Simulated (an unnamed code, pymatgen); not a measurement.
# Simulating diffraction from CuGe

Wanted: positions, intensities and indices of the lines of CuGe. The structure is made up (other elements in a known structure type) and was relaxed with DFT (PBEsol) in that symmetry; it need not be stable.

Library: pymatgen 2026.9.24; kinematic powder X-ray diffraction, neutral independent atoms without anomalous dispersion, Lorentz-polarisation factor of an unpolarised beam without monochromator. For the neutron runs: kinematic powder neutron diffraction, constant wavelength, bound coherent scattering lengths of natural elements, Lorentz factor 1/(sin² θ cos θ), nuclear scattering alone.

## Run 1: Mo Kα (mean) X-rays, λ = 0.71073 Å

File sample.cif:

```cif
data_sample
_cell_length_a 2.74248
_cell_length_b 2.74248
_cell_length_c 3.78366
_cell_angle_alpha 90.0000
_cell_angle_beta 90.0000
_cell_angle_gamma 90.0000
_space_group_name_H-M_alt 'P4/mmm'
_space_group_IT_number 123
loop_
_space_group_symop_operation_xyz
  'x,y,z'
  '-x,-y,-z'
  '-y,x,z'
  'y,-x,-z'
  '-x,-y,z'
  'x,y,-z'
  'y,-x,z'
  '-y,x,-z'
  'x,-y,-z'
  '-x,y,z'
  '-y,-x,-z'
  'y,x,z'
  '-x,y,-z'
  'x,-y,z'
  'y,x,-z'
  '-y,-x,z'
loop_
_atom_site_label
_atom_site_type_symbol
_atom_site_fract_x
_atom_site_fract_y
_atom_site_fract_z
_atom_site_occupancy
  Ge1 Ge 0.500000 0.500000 0.500000 1
  Cu1 Cu 0.000000 0.000000 0.000000 1
```

File run.py:

```python
from pymatgen.analysis.diffraction.xrd import XRDCalculator
from pymatgen.io.cif import CifParser

s = CifParser("sample.cif", occupancy_tolerance=1.01).parse_structures(primitive=False)[0]
print(s.composition.formula, "|", len(s), "sites | density %.3f g/cm^3" % s.density)
calc = XRDCalculator(wavelength="MoKa", debye_waller_factors={"Ge": 0.92, "Cu": 0.84})
pat = calc.get_pattern(s, two_theta_range=(1, 60))
from math import pi
print("  2theta        Q        d        I  hkl")
for tt, d, i, hkls in zip(pat.x, pat.d_hkls, pat.y, pat.hkls):
    if i >= 2:
        print(f"{tt:8.3f} {2 * pi / d:8.4f} {d:8.4f} {i:8.2f}  " + " ".join("(" + " ".join(map(str, h["hkl"])) + ")x%d" % h["multiplicity"] for h in hkls))
```

```console
$ python run.py
```

```text
Cu1 Ge1 | 2 sites | density 7.947 g/cm^3
  2theta        Q        d        I  hkl
  18.418   2.8296   2.2205   100.00  (1 0 1)x8
  21.118   3.2400   1.9392    33.05  (1 1 0)x4
  21.654   3.3212   1.8918    15.27  (0 0 2)x2
  30.040   4.5821   1.3712     9.89  (2 0 0)x4
  30.428   4.6399   1.3542    18.84  (1 1 2)x8
  35.467   5.3854   1.1667    20.47  (2 1 1)x16
  36.134   5.4834   1.1459     9.46  (1 0 3)x8
  37.335   5.6592   1.1103     8.22  (2 0 2)x8
  43.000   6.4801   0.9696     2.14  (2 2 0)x4
  47.146   7.0709   0.8886     2.69  (3 0 1)x8
  47.677   7.1459   0.8793     5.07  (2 1 3)x16
  48.380   7.2450   0.8672     2.35  (3 1 0)x8
  48.640   7.2816   0.8629     2.28  (2 2 2)x8
  49.416   7.3905   0.8502     2.09  (1 1 4)x8
  53.586   7.9699   0.7884     2.68  (3 1 2)x16
```

Time and hardware: 1.4 s on 4 threads of Arm Neoverse V1 (shared host), peak memory 0.17 GiB.

15 lines are printed; the strongest is 101 at 18.42° (d = 2.220 Å).

## Run 2: neutrons of λ = 1.225 Å

File run.py:

```python
from pymatgen.analysis.diffraction.neutron import NDCalculator
from pymatgen.core import Structure

s = Structure.from_file("sample.cif")
print(s.composition.formula, "|", len(s), "sites | density %.3f g/cm^3" % s.density)
calc = NDCalculator(wavelength=1.225, debye_waller_factors={"Ge": 0.32, "Cu": 0.24})
pat = calc.get_pattern(s, two_theta_range=(10, 80))
rows = sorted(zip(pat.y, pat.x, pat.d_hkls, pat.hkls), key=lambda r: -r[0])[:25]
print("the strongest lines\n     I   2theta       d  hkl")
for i, tt, d, hkls in rows:
    print("%6.1f %8.3f %7.4f  " % (i, tt, d) + " ".join("(" + " ".join(map(str, h["hkl"])) + ")x%d" % h["multiplicity"] for h in hkls))
```

```console
$ python run.py
```

```text
Cu1 Ge1 | 2 sites | density 7.947 g/cm^3
the strongest lines
     I   2theta       d  hkl
 100.0   32.024  2.2205  (1 0 1)x8
  57.9   63.334  1.1667  (2 1 1)x16
  38.3   36.824  1.9392  (1 1 0)x4
  38.2   53.783  1.3542  (1 1 2)x8
  28.0   64.625  1.1459  (1 0 3)x8
  26.5   66.963  1.1103  (2 0 2)x8
  19.6   53.061  1.3712  (2 0 0)x4
  18.2   37.781  1.8918  (0 0 2)x2
  10.5   78.351  0.9696  (2 2 0)x4
   0.1   25.810  2.7425  (1 0 0)x4
   0.1   18.632  3.7837  (0 0 1)x2
   0.0   41.577  1.7258  (1 1 1)x8
   0.0   46.323  1.5573  (1 0 2)x8
   0.0   56.732  1.2892  (2 0 1)x8
   0.0   73.049  1.0291  (2 1 2)x16
   0.0   59.920  1.2265  (2 1 0)x8
   0.0   70.805  1.0573  (1 1 3)x8
   0.0   58.109  1.2612  (0 0 3)x2
```

Time and hardware: 1.4 s on 4 threads of Arm Neoverse V1, on a shared host, peak memory 0.17 GiB.

18 lines are printed; the strongest is 101 at 32.02° (d = 2.220 Å).

**Reading.** The cell of run 1 is tetragonal, P4/mmm. In the true structure no condition holds for general hkl: the lattice is primitive. The space group sets no further condition on zones or rows. Absences alone leave P4, P-4, P4/m, P422, P4mm, P-42m, P-4m2 and P4/mmm; intensities must choose among them. The listed lines don't settle it: they also obey conditions that the true group lacks (for one, hkl: h+k+l=2n), since the lines that break them are weak, overlapped or out of range. Groups such as I4, I-4, I4/m, I422, I4mm, I-4m2, I-42m and I4/mmm, each with conditions of its own, can't be excluded from this list. The lines of run 1 alone also index on a smaller cell.

[Logs are printed without paths, hosts, clocks, repeated set-up lines and the standing remarks that a program may print on its own settings, such as how far it seeks lower states.]

[A formula made up here can match a known compound.]
